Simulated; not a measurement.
## Residual resistivity of an alloy: Au(111) with 4 layers of random Au-Mo, 2x2

How strongly does chemical disorder scatter in Au(111) with 4 layers of random Au-Mo, 2x2?

Method: plane-wave DFT, PBE, PAW files; ballistic transport by layer matching (Landauer), zero bias; PAW set soft_1.

Most raw output is cut from this account.

### Step 1. Starting point

The cell holds 40 atoms: 28 Au and 12 Mo. Its edges and angles: a = 5.768 Å, b = 5.768 Å, c = 23.605 Å, α = 93.5°, β = 86.5°, γ = 120.0°. It derives from Au. Regions: lead, 24 atoms (24 Au); scattering region, 16 atoms (12 Mo and 4 Au). The structure is stacked along c, and the current runs across the ab planes.

### Step 2. With 4 alloy layers

In 4 layers a share of 0.75 of the sites is given to Mo at random. The layers about the cell's end stay perfect and serve as the lead. Disorder leaves little or no symmetry, which makes such runs dear. Energies from -0.05 to 0.05 eV in steps of 0.05 eV are too few for the program's thermal sum, so it prints no conductance; for a metal the transmission near the Fermi level serves, at a fraction of the cost.

The input, input.yaml:

```yaml
crystal:
  lattice:
    - [5.7675164607, 0.0, 0.0]
    - [-2.8837582304, 4.9948157718, 0.0]
    - [1.4418791152, -0.8324692953, 23.5457873532]
  atoms:
    - { symbol: Au, position: [0.9916666667, 0.0083333333, 0.05] }
    - { symbol: Au, position: [0.9916666667, 0.5083333333, 0.05] }
    - { symbol: Au, position: [0.4916666667, 0.0083333333, 0.05] }
    - { symbol: Au, position: [0.4916666667, 0.5083333333, 0.05] }
    - { symbol: Au, position: [0.1416666667, 0.3583333333, 0.15] }
    - { symbol: Au, position: [0.1416666667, 0.8583333333, 0.15] }
    - { symbol: Au, position: [0.6416666667, 0.3583333333, 0.15] }
    - { symbol: Au, position: [0.6416666667, 0.8583333333, 0.15] }
[... 28 atom lines left out ...]
    - { symbol: Au, position: [0.8416666667, 0.1583333333, 0.95] }
    - { symbol: Au, position: [0.8416666667, 0.6583333333, 0.95] }
    - { symbol: Au, position: [0.3416666667, 0.1583333333, 0.95] }
    - { symbol: Au, position: [0.3416666667, 0.6583333333, 0.95] }
kpoints:
  mp_grid: { grid: [5, 5, 1] }
hamiltonian:
  xc: pbe
  pseudopotentials: { kind: paw, paw: { folder: soft_1 } }
scf:
  occupations: { method: fermi_dirac, width: 0.1 }
output:
  transmission:
    leads: [[0, 4]]
    kmesh: [10, 10]
    e_range: [-0.05, 0.05]
    de: 0.05
  write_potential: true
  write_density: true
  volumetric_format: npy
```

Launch:

```
> dft run input.yaml --threads 4 --pin off --max-ram 15360MiB --backend cpu --events-out ev --progress --plain --runs-dir out
```

Wall time 11 min (4 threads of Arm Neoverse V1, shared host); peak memory 5.6 GiB; 37 min of CPU time.

Numbers from this step:

| Quantity | Value |
| --- | --- |
| free energy | -427700.6738 eV |
| energy at zero smearing | -427700.2606 eV |
| Fermi energy | 20.24 eV |
| cell area | 28.81 Å² |
| transmission per spin nearest the Fermi level | 1.249 |
| open channels per spin nearest the Fermi level | 3.21 |
| step of the lead's potential | 20.9 meV |

Per spin. Table of transmission, zone mean by energy, zero at the Fermi level:

```csv
energy (eV),"transmission, zone mean"
-0.0500,1.18
0.0000,1.25
0.0500,1.25
```

Per spin. The open channels, zone mean, lead stays at 3.21 for energy from -0.05 to 0.05 eV.

Transmission over k1 and k2. At 0.0000 eV from the Fermi level.

Ten even steps from '_' (0.52) to '@' (1.91):
```
__##..==::--==**@@@@
--..++--%%##==__**@@
--==--==**##==++__**
**::%%**@@@@========
**--####@@%%@@####--
**========@@@@**%%::
--**__++==##**==--==
--@@**__==##%%--++..
__@@@@**==--::==..##
%%__----******----__
```
Columns: k1 (b1) from -0.5 to 0.4; rows upwards: k2 (b2) from -0.5 to 0.4.

Open channels over k1 and k2. At 0.0000 eV from the Fermi level.

Ten even steps from '0' (3.00) to '9' (4.00):
```
0900090000
0090090000
0009090000
0000000000
9999000999
0000000000
0000090900
0000090090
0000090009
9000090000
```
Columns: k1 (b1) from -0.5 to 0.4; rows upwards: k2 (b2) from -0.5 to 0.4.

Over the solved energies the transmission per spin lies between 1.18 and 1.25, out of 3.21 channels of the lead on average (up to 3.21).

### Step 3. With 8 alloy layers

In 8 layers a share of 0.75 of the sites is given to Mo at random. A fresh draw is used; the growth of the resistance with length is what counts.

System of this step: Au(111) with 8 layers of random Au-Mo, 2x2. The cell holds 56 atoms: 32 Au and 24 Mo. Its edges and angles: a = 5.768 Å, b = 5.768 Å, c = 33.006 Å, α = 87.5°, β = 92.5°, γ = 120.0°. It derives from Au. Regions: lead, 24 atoms (24 Au); scattering region, 32 atoms (8 Au and 24 Mo). The structure is stacked along c, and the current runs across the ab planes.

The input, input.yaml:

```yaml
crystal:
  lattice:
    - [5.7675164607, 0.0, 0.0]
    - [-2.8837582304, 4.9948157718, 0.0]
    - [-1.4418791152, 0.8324692953, 32.9641022945]
  atoms:
    - { symbol: Au, position: [0.005952381, 0.994047619, 0.0357142857] }
    - { symbol: Au, position: [0.005952381, 0.494047619, 0.0357142857] }
    - { symbol: Au, position: [0.505952381, 0.994047619, 0.0357142857] }
    - { symbol: Au, position: [0.505952381, 0.494047619, 0.0357142857] }
    - { symbol: Au, position: [0.1845238095, 0.3154761905, 0.1071428571] }
    - { symbol: Au, position: [0.1845238095, 0.8154761905, 0.1071428571] }
    - { symbol: Au, position: [0.6845238095, 0.3154761905, 0.1071428571] }
    - { symbol: Au, position: [0.6845238095, 0.8154761905, 0.1071428571] }
[... 44 atom lines left out ...]
    - { symbol: Au, position: [0.3273809524, 0.1726190476, 0.9642857143] }
    - { symbol: Au, position: [0.3273809524, 0.6726190476, 0.9642857143] }
    - { symbol: Au, position: [0.8273809524, 0.1726190476, 0.9642857143] }
    - { symbol: Au, position: [0.8273809524, 0.6726190476, 0.9642857143] }
kpoints:
  mp_grid: { grid: [5, 5, 1] }
hamiltonian:
  xc: pbe
  pseudopotentials: { kind: paw, paw: { folder: soft_1 } }
scf:
  occupations: { method: fermi_dirac, width: 0.1 }
output:
  transmission:
    leads: [[0, 4]]
    kmesh: [10, 10]
    e_range: [-0.05, 0.05]
    de: 0.05
  write_potential: true
  write_density: true
  volumetric_format: npy
```

Wall time 21 min (4 threads); peak memory 10 GiB; 79 min of CPU time.

This step gave:

```yaml
free_energy: -539773.4698 eV
energy_at_zero_smearing: -539772.8065 eV
fermi_energy: 20.02 eV
transmission_per_spin_nearest_the_fermi_level: 0.9739
step_of_the_lead_s_potential: 6.5 meV
```

Per spin. Transmission, zone mean against energy, zero at the Fermi level:

```csv
energy (eV),"transmission, zone mean"
-0.0500,0.994
0.0000,0.974
0.0500,1.00
```

Over the solved energies the transmission per spin lies between 0.974 and 1.00, out of 3.21 channels of the lead on average (up to 3.21).

### Step 4. With 12 alloy layers

In 12 layers a share of 0.75 of the sites is given to Mo at random. A fresh draw is used; the growth of the resistance with length is what counts.

System of this step: Au(111) with 12 layers of random Au-Mo, 2x2. The cell holds 72 atoms: 36 Au and 36 Mo. Its edges and angles: a = 5.768 Å, b = 5.768 Å, c = 42.382 Å, α = 90.0°, β = 90.0°, γ = 120.0°. It derives from Au. Regions: lead, 24 atoms (24 Au); scattering region, 48 atoms (36 Mo and 12 Au). The structure is stacked along c, and the current runs across the ab planes.

The input, input.yaml:

```yaml
crystal:
  lattice:
    - [5.7675164607, 0.0, 0.0]
    - [-2.8837582304, 4.9948157718, 0.0]
    - [0.0, 0.0, 42.3824172358]
  atoms:
    - { symbol: Au, position: [0.0, 0.0, 0.0277777778] }
    - { symbol: Au, position: [0.0, 0.5, 0.0277777778] }
    - { symbol: Au, position: [0.5, 0.0, 0.0277777778] }
    - { symbol: Au, position: [0.5, 0.5, 0.0277777778] }
    - { symbol: Au, position: [0.1666666667, 0.3333333333, 0.0833333333] }
    - { symbol: Au, position: [0.1666666667, 0.8333333333, 0.0833333333] }
    - { symbol: Au, position: [0.6666666667, 0.3333333333, 0.0833333333] }
    - { symbol: Au, position: [0.6666666667, 0.8333333333, 0.0833333333] }
[... 60 atom lines left out ...]
    - { symbol: Au, position: [0.3333333333, 0.1666666667, 0.9722222222] }
    - { symbol: Au, position: [0.3333333333, 0.6666666667, 0.9722222222] }
    - { symbol: Au, position: [0.8333333333, 0.1666666667, 0.9722222222] }
    - { symbol: Au, position: [0.8333333333, 0.6666666667, 0.9722222222] }
kpoints:
  mp_grid: { grid: [5, 5, 1] }
hamiltonian:
  xc: pbe
  pseudopotentials: { kind: paw, paw: { folder: soft_1 } }
scf:
  occupations: { method: fermi_dirac, width: 0.1 }
output:
  transmission:
    leads: [[0, 4]]
    kmesh: [10, 10]
    e_range: [-0.05, 0.05]
    de: 0.05
  write_potential: true
  write_density: true
  volumetric_format: npy
```

Elapsed: 33 min, on 4 threads; peak memory 8.7 GiB; 2.1 h of CPU time.

This step gave:

- free energy: -651844.7599 eV
- energy at zero smearing: -651843.7605 eV
- Fermi energy: 19.87 eV
- transmission per spin nearest the Fermi level: 0.7796
- step of the lead's potential: 11.4 meV

Per spin. The transmission, zone mean by energy, zero at the Fermi level:

```
energy (eV)  transmission, zone mean
    -0.0500                    0.833
     0.0000                    0.780
     0.0500                    0.795
```

Over the solved energies the transmission per spin lies between 0.780 and 0.833, out of 3.21 channels of the lead on average (up to 3.21).

### Step 5. The fit

This step: plane-wave DFT, PBE, PAW files; ballistic transport by layer matching (Landauer), zero bias; residual resistivity from the slope of the area resistance, atoms on the host's lattice; PAW set soft_1.

This step gave:

```
resistivity           : 85.09 µΩ cm
intercept             : 1.045 fΩ m²
scatter about the fit : 0.03490 fΩ m²
```

Resistance, by row:

```csv
run,length (Å),T,channels N,RA (fΩ m²)
n4,9.418,1.227,3.21,1.871
n8,18.84,0.9896,3.21,2.599
n12,28.25,0.8026,3.21,3.474
```

Area resistance against length of the alloy:

```
length of the alloy (Å)  area resistance (fΩ m²)
                   9.42                     1.87
                  18.84                     2.60
                  28.25                     3.47
```

The area resistance goes from 1.9 to 3.5 fΩ m² between 9.4 and 28.3 Å, a slope of 85 µΩ cm.

By hand from the end points: (3.474 − 1.871) fΩ m² / (28.25 − 9.42) Å = 85 µΩ cm, since 1 fΩ m² per Å is 1000 µΩ cm.

### Step 6. Results

```json
{"resistivity from the slope": "85.1 µΩ cm", "area resistance over 9.42 Å": "1.87 fΩ m²", "area resistance over 18.8 Å": "2.60 fΩ m²", "area resistance over 28.3 Å": "3.47 fΩ m²"}
```

In words: The slope gives 85 µΩ cm. The points scatter by 0.035 fΩ m² about the line, with one random draw a length in a 2x2 cell, so the slope is a rough value. Read with a model of isotropic scattering on a spherical Fermi surface and the lead's 0.86×10¹⁵ S/m², this slope means a mean free path near 10 Å (a rough figure, since the alloy's own channel count differs); over these lengths the model's slope is within 3 % of its bulk resistivity. The atoms sit on the host's lattice, so scattering by size misfit is left out. With 75 % of Mo, whose own structure is another, this is a hypothetical phase. Spin-orbit coupling is left out, which matters for Au.

[Logs are printed without paths, hosts, clocks, repeated set-up lines and the standing remarks that a program may print on its own settings, such as how far it seeks lower states.]

[Hosts, paths, dates, database ids (printed as entryN), source tags and the programs' standing remarks are cut or masked in the printed files.]
